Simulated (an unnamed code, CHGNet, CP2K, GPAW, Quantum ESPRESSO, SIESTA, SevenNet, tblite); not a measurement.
## CP2K on random packing of 26Ag2S-74GeS2 (mol %) (81 atoms): settings against a plane-wave reference

Wanted: CP2K inputs and outputs for random packing of 26Ag2S-74GeS2 (mol %) (81 atoms), checked against a plane-wave reference.

Program: CP2K 2026.2. Level of theory: the method is named at each step. Results are calculated unless marked as measured.

## (1) The structure

The cell holds 81 atoms: 14 Ag, 47 S and 20 Ge. Its edges and angles: a = 12.404 Å, b = 12.404 Å, c = 12.404 Å, α = 90.0°, β = 90.0°, γ = 90.0°. 81 atoms (14 Ag, 47 S, 20 Ge) packed at random in a cube at 3.89 g/cm³ and pushed apart as soft spheres, cations and anions kept from their own kind; a start for melting by ab initio MD, not an equilibrated structure. Then every atom was moved at random, 0.03 Å r.m.s. a Cartesian component.

The yardstick, on the same geometry:

```
method                 : Kohn-Sham DFT, PBE, PAW, plane waves (unnamed code); cutoff 420 eV, Γ point, fermi-dirac smearing of 0.05 eV; PAW set soft_2
r.m.s. force component : 0.7391 eV/Å
longest force          : 3.129 eV/Å
pressure               : -0.6663 GPa
SCF cycles             : 11
time                   : 24 s on 8 threads of Arm Neoverse V1, shared host
CPU time               : 3 min
```

## (2) PBE, DZVP-MOLOPT-SR, 350/50 Ry, diagonalisation

Method: Kohn-Sham DFT, PBE, GTH-PBE pseudopotentials, Gaussian and plane waves, DZVP-MOLOPT-SR-GTH, diagonalisation.

Input file input.inp:

```
&GLOBAL
  PROJECT cell
  RUN_TYPE ENERGY_FORCE
  PRINT_LEVEL LOW
&END GLOBAL
&FORCE_EVAL
  METHOD QS
  STRESS_TENSOR ANALYTICAL
  &DFT
    BASIS_SET_FILE_NAME BASIS_MOLOPT
    POTENTIAL_FILE_NAME GTH_POTENTIALS
    &MGRID
      CUTOFF 350
      REL_CUTOFF 50
    &END MGRID
    &QS
      EPS_DEFAULT 1.0E-12
    &END QS
    &SCF
      SCF_GUESS ATOMIC
      EPS_SCF 1.0E-06
      MAX_SCF 200
      ADDED_MOS 14
      &DIAGONALIZATION
        ALGORITHM STANDARD
      &END DIAGONALIZATION
      &SMEAR ON
        METHOD FERMI_DIRAC
        ELECTRONIC_TEMPERATURE [K] 580
      &END SMEAR
      &MIXING
        METHOD BROYDEN_MIXING
        ALPHA 0.3
        NBROYDEN 8
      &END MIXING
      &PRINT
        &RESTART OFF
        &END RESTART
      &END PRINT
    &END SCF
    &XC
      &XC_FUNCTIONAL PBE
      &END XC_FUNCTIONAL
    &END XC
    &PRINT
      &MULLIKEN ON
      &END MULLIKEN
      &LOWDIN ON
      &END LOWDIN
      &MO ON
        EIGENVALUES T
        OCCUPATION_NUMBERS T
        MO_INDEX_RANGE 247 270
        &EACH
          QS_SCF 0
        &END EACH
        ADD_LAST NUMERIC
      &END MO
    &END PRINT
  &END DFT
  &SUBSYS
    &CELL
      A 12.40390 0.00000 0.00000
      B 0.00000 12.40390 0.00000
      C 0.00000 0.00000 12.40390
    &END CELL
    &TOPOLOGY
      COORD_FILE_NAME structure.xyz
      COORD_FILE_FORMAT XYZ
    &END TOPOLOGY
    &KIND Ag
      BASIS_SET DZVP-MOLOPT-SR-GTH-q11
      POTENTIAL GTH-PBE-q11
    &END KIND
    &KIND S
      BASIS_SET DZVP-MOLOPT-SR-GTH-q6
      POTENTIAL GTH-PBE-q6
    &END KIND
    &KIND Ge
      BASIS_SET DZVP-MOLOPT-SR-GTH-q4
      POTENTIAL GTH-PBE-q4
    &END KIND
  &END SUBSYS
  &PRINT
    &FORCES ON
    &END FORCES
    &STRESS_TENSOR ON
    &END STRESS_TENSOR
  &END PRINT
&END FORCE_EVAL
```

Input file structure.xyz:

```xyz
81

Ag 7.06464 4.38490 2.60321
Ag 2.87857 11.37276 1.25862
Ag 9.14651 11.54220 1.43141
Ag 8.28060 8.89980 3.06711
Ag 11.39509 9.78643 8.51292
Ag 12.19787 11.45463 12.36830
Ag 5.00324 11.04208 5.68446
Ag 10.73620 8.59764 12.10348
Ag 5.27910 9.91952 8.77030
Ag 5.42162 1.89680 8.52967
Ag 0.81221 1.61586 2.30440
Ag 9.41009 12.00301 4.86295
Ag 3.46056 0.92732 4.10172
Ag 1.70206 9.24537 5.67702
S 11.16500 0.55309 1.61871
S 0.64910 7.94036 2.78592
S 10.65619 2.25974 10.01255
S 0.32535 11.81397 8.25393
S 3.73854 5.02978 6.46578
S 10.21089 6.15246 2.39854
S 7.42746 5.37089 0.41193
S 1.88266 9.34783 0.20132
S 7.21535 0.26085 0.51737
S 0.26408 4.46516 8.91568
S 4.23705 3.31494 3.96255
S 10.02545 10.15954 6.52768
S 6.96665 0.27214 9.66351
S 9.23173 4.32896 4.87076
S 1.62255 0.75453 0.11635
S 4.99766 4.99579 9.57817
S 9.92808 11.51702 9.72478
S 6.14340 2.74498 6.43651
S 10.24835 7.37970 9.23371
S 10.99841 1.88142 6.81334
S 5.79076 8.84187 4.94717
S 2.40983 2.12652 6.50659
S 11.35131 6.17565 6.52458
S 5.31408 3.20318 12.17492
S 10.51355 9.90935 2.69884
S 3.84856 8.36147 7.56514
S 1.41367 8.89062 9.47385
S 2.75317 2.51824 9.72218
S 0.12702 3.77240 4.73965
S 6.18483 9.51181 11.00747
S 7.70505 12.31993 6.60198
S 8.58734 1.96763 2.88664
S 6.33678 11.81782 3.74647
S 8.02991 3.92583 9.40786
S 8.46343 8.51118 0.60779
S 5.32251 9.24190 1.75900
S 7.27439 7.69798 7.91902
S 8.96331 7.54294 4.99232
S 1.82722 4.93998 11.65458
S 11.03029 4.69215 12.01777
S 6.33976 5.57803 4.67515
S 3.46205 11.65123 7.53686
[... 21 atom lines left out ...]
Ge 7.40674 2.49790 0.07703
Ge 3.94531 8.28432 3.51402
Ge 12.39187 6.84460 9.30950
Ge 8.03822 5.80775 6.55360
```

Launch:

```console
$ OMP_NUM_THREADS=2 cp2k.psmp -i input.inp > output.txt
```

Numbers of over 12 decimals in the logs are rounded to 6 here.

Log:

```text
CP2K| version string:                                       CP2K version 2026.2
 CP2K| Input file name                                                 input.inp
 GLOBAL| Basis set file name                                        BASIS_MOLOPT
 GLOBAL| Potential file name                                      GTH_POTENTIALS
 GLOBAL| Run type                                                   ENERGY_FORCE
 GLOBAL| Total number of message passing processes                             1
 GLOBAL| Number of threads for this process                                    2
 TOTAL NUMBERS AND MAXIMUM NUMBERS
  Total number of            - Atomic kinds:                                   3
                             - Atoms:                                         81
                             - Shell sets:                                    81
                             - Shells:                                       433
                             - Primitive Cartesian functions:                338
                             - Cartesian basis functions:                   1358
                             - Spherical basis functions:                   1221
  Maximum angular momentum of- Orbital basis functions:                        3
                             - Local part of the GTH pseudopotential:          0
                             - Non-local part of the GTH pseudopotential:      4
 SCF PARAMETERS         Density guess:                                    ATOMIC
                        max_scf:                                             200
                        eps_scf:                                        1.00E-06
                        added MOs                                        14    0
                        Mixing method:                            BROYDEN_MIXING
                                                charge density mixing in g-space
                        Smear method:                                FERMI_DIRAC
                        Electronic temperature [K]:                        580.0
                        Electronic temperature [a.u.]:                  1.84E-03
                        Accuracy threshold:                             1.00E-10
 Extrapolation method: initial_guess
 Number of electrons:                                                        516
 Number of occupied orbitals:                                                258
 Number of molecular orbitals:                                               272
 Number of orbital functions:                                               1221
 Number of independent orbital functions:                                   1221
 SCF WAVEFUNCTION OPTIMIZATION
  Step     Update method      Convergence         Total energy    Change
 *** the last MO => Add more MOs for proper smearing.                   ***
     1 NoMix/Diag. 0.30E+00    0.72967283     -1076.6673919779 -1.08E+03
 *** the last MO => Add more MOs for proper smearing.                   ***
     2 Broy./Diag. 0.30E+00    0.92995516     -1081.4050305647 -4.74E+00
 *** the last MO => Add more MOs for proper smearing.                   ***
     3 Broy./Diag. 0.30E+00    0.93144272     -1075.0758732156  6.33E+00
[...]
4 Broy./Diag. 0.30E+00    0.36250026     -1077.4577401188 -2.38E+00
[...]
*** the last MO => Add more MOs for proper smearing.                   ***
    36 Broy./Diag. 0.30E+00    0.00000158     -1075.3988596571 -4.31E-06
 *** the last MO => Add more MOs for proper smearing.                   ***
    37 Broy./Diag. 0.30E+00    0.00000085     -1075.3988603612 -7.04E-07
  *** SCF run converged in    37 steps ***
  Electronic density on regular grids:       -516.0000000000        0.0000000000
  Core density on regular grids:              515.9999999991       -0.0000000009
  Total charge density on r-space grids:       -0.0000000009
  Total charge density g-space grids:          -0.0000000009
  Overlap energy of the core charge distribution:               1.80588e-07
  Self energy of the core charge distribution:              -2141.972227
  Core Hamiltonian energy:                                    575.026827
  Hartree energy:                                             699.598749
  Exchange-correlation energy:                               -208.031165
  Electronic entropic energy:                                  -0.021044
  Fermi energy:                                                 0.120556
  Total energy:                                             -1075.398860
  Total energy (extrapolated to T->0):                      -1075.388338
 MO| EIGENVALUES AND OCCUPATION NUMBERS
 MO|
 MO|  Index      Eigenvalue [a.u.]        Eigenvalue [eV]             Occupation
 MO|    247               0.106823               2.906813               1.998868
 MO|    248               0.109229               2.972270               1.995814
 MO|    249               0.110607               3.009772               1.991156
[...]
MO|    269               0.133483               3.632254               0.001755
 MO|    270               0.133939               3.644679               0.001369
 MO| Sum:                                                             516.000000
 MO| E(Fermi):            0.120556 a.u.          3.280503 eV
 !-----------------------------------------------------------------------------!
                     Mulliken Population Analysis
 #  Atom  Element  Kind  Atomic population                           Net charge
       1     Ag       1         11.558494                             -0.558494
       2     Ag       1         11.735105                             -0.735105
       3     Ag       1         11.418651                             -0.418651
[...]
# Total charge                            516.000000                 -0.000000
 !-----------------------------------------------------------------------------!
 LOWDIN POPULATION ANALYSIS
 #  Atom  Element  Kind  Atomic population                           Net charge
[...]
80     Ge       3          3.506612                              0.493388
      81     Ge       3          3.670030                              0.329970
 # Total charge                            516.000000                 -0.000000
 ENERGY| Total FORCE_EVAL ( QS ) energy [hartree]          -1075.398864
 FORCES| Atomic forces [hartree/bohr]
 FORCES|   Atom     x               y               z               |f|
 FORCES|      1  2.17257493E-03  3.30055178E-03  2.20608685E-03   4.52554340E-03
 FORCES|      2  3.57067303E-03 -5.27024660E-03 -5.58367675E-03   8.46774180E-03
 FORCES|      3 -7.56728355E-03 -5.36977598E-03 -6.65081484E-04   9.30272045E-03
[...]
FORCES|     80  3.25019224E-02  9.17642260E-03 -5.69849013E-03   3.42498829E-02
 FORCES|     81  7.78626513E-03 -9.07709587E-03 -1.73578785E-02   2.10787936E-02
 FORCES| Sum    -5.27386991E-04 -7.75465592E-05  6.25493884E-04
 FORCES| Total atomic force                                       8.21823038E-04
 STRESS| Analytical stress tensor [bar]
 STRESS|                        x                   y                   z
 STRESS|      x        9.91672701004E+03   4.93046174018E+03  -1.18661247480E+04
 STRESS|      y        4.93046174018E+03  -1.02523562694E+04  -9.65411648617E+02
 STRESS|      z       -1.18661247480E+04  -9.65411648617E+02  -4.42327959623E+03
 STRESS| 1/3 Trace                                            -1.58630295185E+03
```

Banners, paths, timers and routine set-up lines are dropped from the logs unmarked, and long logs keep their key lines alone; longer cuts are marked.

Compared with the plane-wave run:

* r.m.s. force component: 0.7498 eV/Å
* r.m.s. difference of force components: 52.23 meV/Å
* longest difference of force vectors: 175.3 meV/Å
* force difference over r.m.s. force: 7.067 %
* slope of forces against the reference's: 1.012
* correlation of force components: 0.9976
* pressure: -0.1586 GPa
* pressure difference: 0.5077 GPa

Length of the force difference by element (eV/Å):

| element | atoms | mean | most |
| --- | --- | --- | --- |
| Ag | 14 | 0.099 | 0.17 |
| Ge | 20 | 0.059 | 0.13 |
| S | 47 | 0.087 | 0.18 |

The surroundings of S19, which bears the longest force, nearest first, numbered as they follow in the input and with coordinates relative to it.

| atom | x | y | z | distance (Å) | bonds | Mulliken charge (e) | Fx | Fy | Fz (eV/Å) |
| --- | --- | --- | --- | --- | --- | --- | --- | --- | --- |
| S19 | 0.00 | 0.00 | 0.00 | 0.00 | 3 | 0.07 | -0.06 | -2.95 | 1.22 |
| Ge72 | -0.83 | 1.03 | -1.70 | 2.15 | 2 | 0.18 | -1.58 | 0.96 | -2.32 |
| Ge76 | 1.42 | 1.69 | 0.33 | 2.23 | 3 | 0.12 | 2.06 | 1.38 | 0.55 |
| Ge67 | -1.48 | 0.81 | 1.56 | 2.30 | 2 | 0.30 | 0.33 | 0.36 | 1.35 |
| S25 | 0.50 | -1.71 | -2.50 | 3.07 | 1 | 0.08 | 0.54 | -0.17 | -0.04 |
| S36 | -1.33 | -2.90 | 0.04 | 3.19 | 1 | 0.05 | 0.40 | -0.37 | -0.17 |
| S55 | 2.60 | 0.55 | -1.79 | 3.21 | 2 | -0.01 | -0.13 | 0.64 | 0.74 |
| S32 | 2.40 | -2.28 | -0.03 | 3.32 | 2 | 0.08 | 0.13 | 0.32 | -0.86 |
| S30 | 1.26 | -0.03 | 3.11 | 3.36 | 0 | -0.08 | 0.03 | -0.39 | -0.86 |

Forces lie 7.1 % from the reference's.

## (3) PBE, SZV-MOLOPT-SR, 350/50 Ry, diagonalisation

Method: Kohn-Sham DFT, PBE, GTH-PBE pseudopotentials, Gaussian and plane waves, SZV-MOLOPT-SR-GTH, diagonalisation.

input.inp: that of step 2 with these lines changed.

```diff
@@ -66,8 +66,31 @@
     &END CELL
-    &TOPOLOGY
-      COORD_FILE_NAME structure.xyz
-      COORD_FILE_FORMAT XYZ
-    &END TOPOLOGY
+    &COORD
+      Ag 7.06464 4.38490 2.60321
+      Ag 2.87857 11.37276 1.25862
+      Ag 9.14651 11.54220 1.43141
+      Ag 8.28060 8.89980 3.06711
+      Ag 11.39509 9.78643 8.51292
+      Ag 12.19787 11.45463 12.36830
+      Ag 5.00324 11.04208 5.68446
+      Ag 10.73620 8.59764 12.10348
+      Ag 5.27910 9.91952 8.77030
+      Ag 5.42162 1.89680 8.52967
+      Ag 0.81221 1.61586 2.30440
+      Ag 9.41009 12.00301 4.86295
+      Ag 3.46056 0.92732 4.10172
+      Ag 1.70206 9.24537 5.67702
+      S 11.16500 0.55309 1.61871
+      S 0.64910 7.94036 2.78592
+      S 10.65619 2.25974 10.01255
+      S 0.32535 11.81397 8.25393
+      S 3.73854 5.02978 6.46578
+      S 10.21089 6.15246 2.39854
+[... 57 atom lines left out ...]
+      Ge 7.40674 2.49790 0.07703
+      Ge 3.94531 8.28432 3.51402
+      Ge 12.39187 6.84460 9.30950
+      Ge 8.03822 5.80775 6.55360
+    &END COORD
     &KIND Ag
-      BASIS_SET DZVP-MOLOPT-SR-GTH-q11
+      BASIS_SET SZV-MOLOPT-SR-GTH-q11
       POTENTIAL GTH-PBE-q11
@@ -75,3 +98,3 @@
     &KIND S
-      BASIS_SET DZVP-MOLOPT-SR-GTH-q6
+      BASIS_SET SZV-MOLOPT-SR-GTH-q6
       POTENTIAL GTH-PBE-q6
@@ -79,3 +102,3 @@
     &KIND Ge
-      BASIS_SET DZVP-MOLOPT-SR-GTH-q4
+      BASIS_SET SZV-MOLOPT-SR-GTH-q4
       POTENTIAL GTH-PBE-q4
```

Launch:

```console
$ OMP_NUM_THREADS=1 cp2k.psmp -i input.inp > output.txt
```

Log:

```text
CP2K| version string:                                       CP2K version 2026.2
 CP2K| Input file name                                                 input.inp
 GLOBAL| Basis set file name                                        BASIS_MOLOPT
 GLOBAL| Potential file name                                      GTH_POTENTIALS
 GLOBAL| Run type                                                   ENERGY_FORCE
 GLOBAL| Total number of message passing processes                             1
 GLOBAL| Number of threads for this process                                    1
 TOTAL NUMBERS AND MAXIMUM NUMBERS
  Total number of            - Atomic kinds:                                   3
                             - Atoms:                                         81
[... lines left out ...]
                        Smear method:                                FERMI_DIRAC
[... lines left out ...]
 Number of electrons:                                                        516
[... lines left out ...]
  Step     Update method    Convergence         Total energy    Change
[... lines left out ...]
  *** SCF run converged in    63 steps ***
[... lines left out ...]
  Fermi energy:                                                 0.190820
  Total energy:                                             -1068.391937
  Total energy (extrapolated to T->0):                      -1068.380631
[... lines left out ...]
 MO| E(Fermi):            0.190820 a.u.          5.192464 eV
[... lines left out ...]
       1     Ag       1         12.113605                             -1.113605
       2     Ag       1         11.879427                             -0.879427
       3     Ag       1         11.752239                             -0.752239
[...]
# Total charge                            516.000000                 -0.000000
 !-----------------------------------------------------------------------------!
 LOWDIN POPULATION ANALYSIS
 #  Atom  Element  Kind  Atomic population                           Net charge
[...]
80     Ge       3          3.865080                              0.134920
      81     Ge       3          4.024822                             -0.024822
 # Total charge                            516.000000                 -0.000000
 ENERGY| Total FORCE_EVAL ( QS ) energy [hartree]          -1068.391937
 FORCES| Atomic forces [hartree/bohr]
 FORCES|   Atom     x               y               z               |f|
 FORCES|      1 -2.18127187E-03  4.08476412E-03  8.52940508E-03   9.70535913E-03
 FORCES|      2  1.65200866E-02 -2.31836904E-02 -2.86022287E-03   2.86107958E-02
 FORCES|      3 -1.66333887E-02  5.93279585E-03  9.83614909E-04   1.76871475E-02
[...]
FORCES|     80  4.71005691E-02  1.70628755E-02 -7.85061156E-03   5.07073706E-02
 FORCES|     81  1.16277855E-02 -7.96474117E-03 -3.82672032E-02   4.07801586E-02
 FORCES| Sum    -5.09158664E-04 -7.63044435E-05  6.17897618E-04
 FORCES| Total atomic force                                       8.04277552E-04
 STRESS| Analytical stress tensor [bar]
 STRESS|                        x                   y                   z
 STRESS|      x        2.01103064762E+04   5.04499015212E+03  -1.62552205654E+04
 STRESS|      y        5.04499015212E+03  -2.92538918324E+03   1.90322008110E+02
 STRESS|      z       -1.62552205654E+04   1.90322008110E+02   7.40848604263E+03
 STRESS| 1/3 Trace                                             8.19780111186E+03
```

Against the reference:

- r.m.s. force component: 1.027 eV/Å
- r.m.s. difference of force components: 389.4 meV/Å
- longest difference of force vectors: 1397 meV/Å
- force difference over r.m.s. force: 52.69 %
- slope of forces against the reference's: 1.326
- correlation of force components: 0.9546
- pressure: 0.8198 GPa
- pressure difference: 1.486 GPa

This is a coarse setting, run to see what it loses.

Against the first run (7.1 %), the force difference from the reference is 53 % (63 SCF steps against 37), with 394 basis functions against 1221: the smaller basis costs accuracy.

(Part 1 of 2 ends here.)

[Also dropped from logs without a mark: logging warnings of Python, and SIESTA's first energy breakdown and zero terms.]

[Logs are printed without paths, hosts, clocks, repeated set-up lines and the standing remarks that a program may print on its own settings, such as how far it seeks lower states.]

[Hosts, paths, dates, database ids (printed as entryN), source tags and the programs' standing remarks are cut or masked in the printed files.]

[This study's Quantum ESPRESSO runs used version 7.5.]
